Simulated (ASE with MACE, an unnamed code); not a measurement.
# A vacancy of Ru at several sites of (10-13) twin boundary in hcp Ru with 13 % Mo, 0 of 9 solute atoms at the boundaries (70 atoms): runs compared

Aim: make a vacancy of Ru at several sites of (10-13) twin boundary in hcp Ru with 13 % Mo, 0 of 9 solute atoms at the boundaries (70 atoms), relax each, and compare their energies.

Computed with the unnamed code: Kohn-Sham DFT, PBE, PAW (set soft_2), plane waves.

## Step 1: The cell as built

The cell holds 70 atoms: 61 Ru and 9 Mo. Its edges and angles: a = 9.236 Å, b = 5.450 Å, c = 22.297 Å, α = 90.0°, β = 90.0°, γ = 63.7°. It derives from Ru and Mo. Two grains of Ru, mirror images, two boundaries a cell, the joint chosen and relaxed with the MACE-MP-0b2 potential; the cell scaled by Vegard's rule for 9 Mo among 70 atoms, 0 of them put at random on the 23 sites nearest the other grain and the rest on the 23 sites farthest from it; atoms relaxed with that potential at fixed cell. Lattice constants are starting values near those of PBE. Regions: lower grain, 38 atoms (32 Ru and 6 Mo); upper grain, 32 atoms (29 Ru and 3 Mo).

Limits known from the start: The cell is under 6 Å thick along one periodic direction, so every atom has periodic images of itself close by, which move with it and show among its neighbours and in g(r).

## Step 2: The reference run

The reference is a single point at the end of the relaxation.

Every defect cell starts from the geometry of this run and is relaxed in the fixed cell.

Its input, with most atom lines left out:

```yaml
crystal:
  lattice:
    - [9.23556, 0.0, 0.0]
    - [2.4124, 4.88741, 0.0]
    - [0.0, 0.0, 22.29655]
  atoms:
    - { symbol: Ru, position: [0.2571, 0.05624, 0.99823] }
    - { symbol: Ru, position: [0.94246, 0.2932, 0.05172] }
    - { symbol: Ru, position: [0.48959, 0.13207, 0.05724] }
    - { symbol: Ru, position: [0.19298, 0.35458, 0.09866] }
    - { symbol: Ru, position: [0.72519, 0.20448, 0.11133] }
    - { symbol: Ru, position: [0.43171, 0.426, 0.15689] }
    - { symbol: Mo, position: [0.97712, 0.26594, 0.16812] }
    [... atom lines 8 to 70 left out ...]
kpoints:
  mp_grid: { grid: [2, 3, 1] }
hamiltonian:
  xc: pbe
scf:
  occupations: { method: fermi_dirac, width: 0.1 }
output:
  forces: true
  stress: true
  populations: true
  dos:
    method: { smearing: { sigma: 0.08 } }
    de: 0.1
    projected:
      site_lists:
        Mo: [Mo]
        Ru: [Ru]
        lower_grain: [0, 1, 2, 3, 4, 5, 6, 7, 8, 9, 10, 11, 12, 13, 14, 15, 16, 17, 18, 35, 36, 37, 38, 39, 40, 41, 42, 43, 44, 45, 46, 47, 48, 49, 50, 51, 52, 53]
        upper_grain: [19, 20, 21, 22, 23, 24, 25, 26, 27, 28, 29, 30, 31, 32, 33, 34, 54, 55, 56, 57, 58, 59, 60, 61, 62, 63, 64, 65, 66, 67, 68, 69]
  eigenvalues: true
  write_density: true
  write_potential: true
  volumetric_format: npy
```

* free energy per atom: -5759.9715 eV/atom
* r.m.s. force component: 0.00719 eV/Å
* pressure: -0.1377 GPa

100 levels are partly filled, by over 2 % (on the run's k-points), as in a metal.

## Step 3: The runs

Each row is one run, on 1 × NVIDIA H100 80GB HBM3 with 6 threads of AMD EPYC 7R13 (Zen 3), shared host. The free energy is the program's total, comparable only between runs with the same functional, potentials and atoms.

| run | atoms | outcome | ionic steps, all passes | free energy (eV) | time | host memory (GiB) | planned on the GPU (GiB) |
| --- | --- | --- | --- | --- | --- | --- | --- |
| Single point at the start | 70 | converged | - | -403195.039 | 5.7 s | 1.3 | 19 |
| Relaxation | 70 | converged | 13 | -403198.005 | 21 s | 1.4 | 19 |
| Single point at the relaxed geometry | 70 | converged | - | -403198.005 | 6 s | 2.2 | 22 |
| Vacancy of Ru, site Ru37 | 69 | converged | 5 | -397317.470 | 15 s | 1.6 | 21 |
| Vacancy of Ru, site Ru61 | 69 | converged | 5 | -397316.586 | 17 s | 1.6 | 21 |
| Vacancy of Ru, site Ru66 | 69 | converged | 4 | -397316.520 | 14 s | 1.6 | 21 |
| Vacancy of Ru, site Ru67 | 69 | converged | 5 | -397316.609 | 17 s | 1.6 | 21 |
| Vacancy of Ru, site Ru14 | 69 | converged | 5 | -397316.708 | 17 s | 1.6 | 21 |
| Vacancy of Ru, site Ru35 | 69 | converged | 4 | -397317.172 | 14 s | 1.6 | 21 |
| Vacancy of Ru, site Ru47 | 69 | converged | 4 | -397316.761 | 14 s | 1.6 | 21 |
| Vacancy of Ru, site Ru57 | 69 | converged | 7 | -397316.396 | 22 s | 1.6 | 21 |
| Vacancy of Ru, site Ru5 | 69 | converged | 5 | -397316.690 | 16 s | 1.6 | 21 |

The surroundings of site Ru37, the cheapest one, after relaxation: 14 atoms, nearest first, with positions taken from that point. Atoms keep their numbers of the cell before the removal, where the removed atom was number 37.

| atom | x | y | z | distance (Å) | bonds |
| --- | --- | --- | --- | --- | --- |
| Ru55 | 0.05 | -0.02 | -2.24 | 2.24 | 8 |
| Mo42 | 0.25 | -0.12 | 2.41 | 2.43 | 11 |
| Ru40 | -2.19 | -0.36 | 1.32 | 2.58 | 10 |
| Ru5 | -1.00 | 1.99 | 1.33 | 2.59 | 10 |
| Ru2 | -1.21 | -2.33 | 0.02 | 2.63 | 7 |
| Ru39 | 2.49 | 0.32 | 1.05 | 2.72 | 11 |
| Ru4 | 1.29 | -2.15 | 1.07 | 2.72 | 11 |
| Ru2 | 1.20 | 2.55 | 0.02 | 2.82 | 7 |
| Ru36 | 2.30 | -1.12 | -1.19 | 2.82 | 11 |
| Ru20 | 1.20 | 2.43 | -2.33 | 3.58 | 9 |
| Ru20 | -1.21 | -2.45 | -2.33 | 3.59 | 9 |
| Ru3 | -3.32 | 1.65 | 0.10 | 3.71 | 10 |
| Mo7 | 1.48 | 2.30 | 2.59 | 3.77 | 12 |
| Mo7 | -0.93 | -2.59 | 2.59 | 3.77 | 12 |

The column of bonds counts only the pairs Ru-Ru within 3.23 Å, Ru-Mo within 3.23 Å, Mo-Mo within 3.23 Å; other neighbours, such as metal atoms beside each other in a compound, aren't counted, and periodic images can show an atom twice.

## Step 4: The sites compared

All these cells hold the same atoms, so their energies can be compared with no chemical potential.

| site | neighbours | mean distance (Å) | atoms within 6 Å | region | distance to the other part (Å; 6 means 6 or more) | energy over the best site (eV) | before relaxation (eV) | gain on relaxing (eV) |
| --- | --- | --- | --- | --- | --- | --- | --- | --- |
| Ru37 | MoRu8 | 2.65 | 58 | lower grain | 2.3 | 0.00 | 0.00 | 0.23 |
| Ru35 | Ru11 | 2.67 | 60 | upper grain | 2.6 | 0.30 | 0.29 | 0.23 |
| Ru47 | Mo4Ru8 | 2.71 | 57 | lower grain | 5.2 | 0.71 | 0.68 | 0.21 |
| Ru14 | Mo3Ru9 | 2.71 | 58 | lower grain | 4.5 | 0.76 | 0.80 | 0.27 |
| Ru5 | Mo2Ru9 | 2.69 | 57 | lower grain | 4.3 | 0.78 | 0.74 | 0.19 |
| Ru67 | MoRu11 | 2.69 | 58 | upper grain | 2.6 | 0.86 | 0.92 | 0.30 |
| Ru61 | Mo4Ru8 | 2.72 | 54 | upper grain | 6.0 | 0.88 | 0.77 | 0.12 |
| Ru66 | Mo2Ru10 | 2.71 | 56 | upper grain | 3.9 | 0.95 | 0.88 | 0.16 |
| Ru57 | Ru12 | 2.70 | 53 | upper grain | 2.7 | 1.07 | 1.05 | 0.21 |

Neighbours are those of the relaxed host within 3.18 Å (Ru-Ru), 3.18 Å (Ru-Mo); other pairs aren't counted.

## Step 5: Findings

The cheapest site is Ru37 (9 neighbours, MoRu8, in the lower grain); the dearest, Ru57 (12 neighbours, Ru12, in the upper grain), costs 1.1 eV more. Over 9 sites the energy shows no clear trend with the distance to the other part. Relaxation gains 0.12 to 0.30 eV and leaves the best site the same.

**Limits.** Defects are neutral and interact with their images. Only 9 of the 61 Ru sites were tried; unless symmetry makes the others alike to these, a cheaper one may exist. The host structure and its lattice constant were typed by rule, without a check against the phase diagram.

The DFT runs together took 3 min of wall time.

[Logs are printed without paths, hosts, clocks, repeated set-up lines and the standing remarks that a program may print on its own settings, such as how far it seeks lower states.]

[Hosts, paths, dates, database ids (printed as entryN), source tags and the programs' standing remarks are cut or masked in the printed files.]
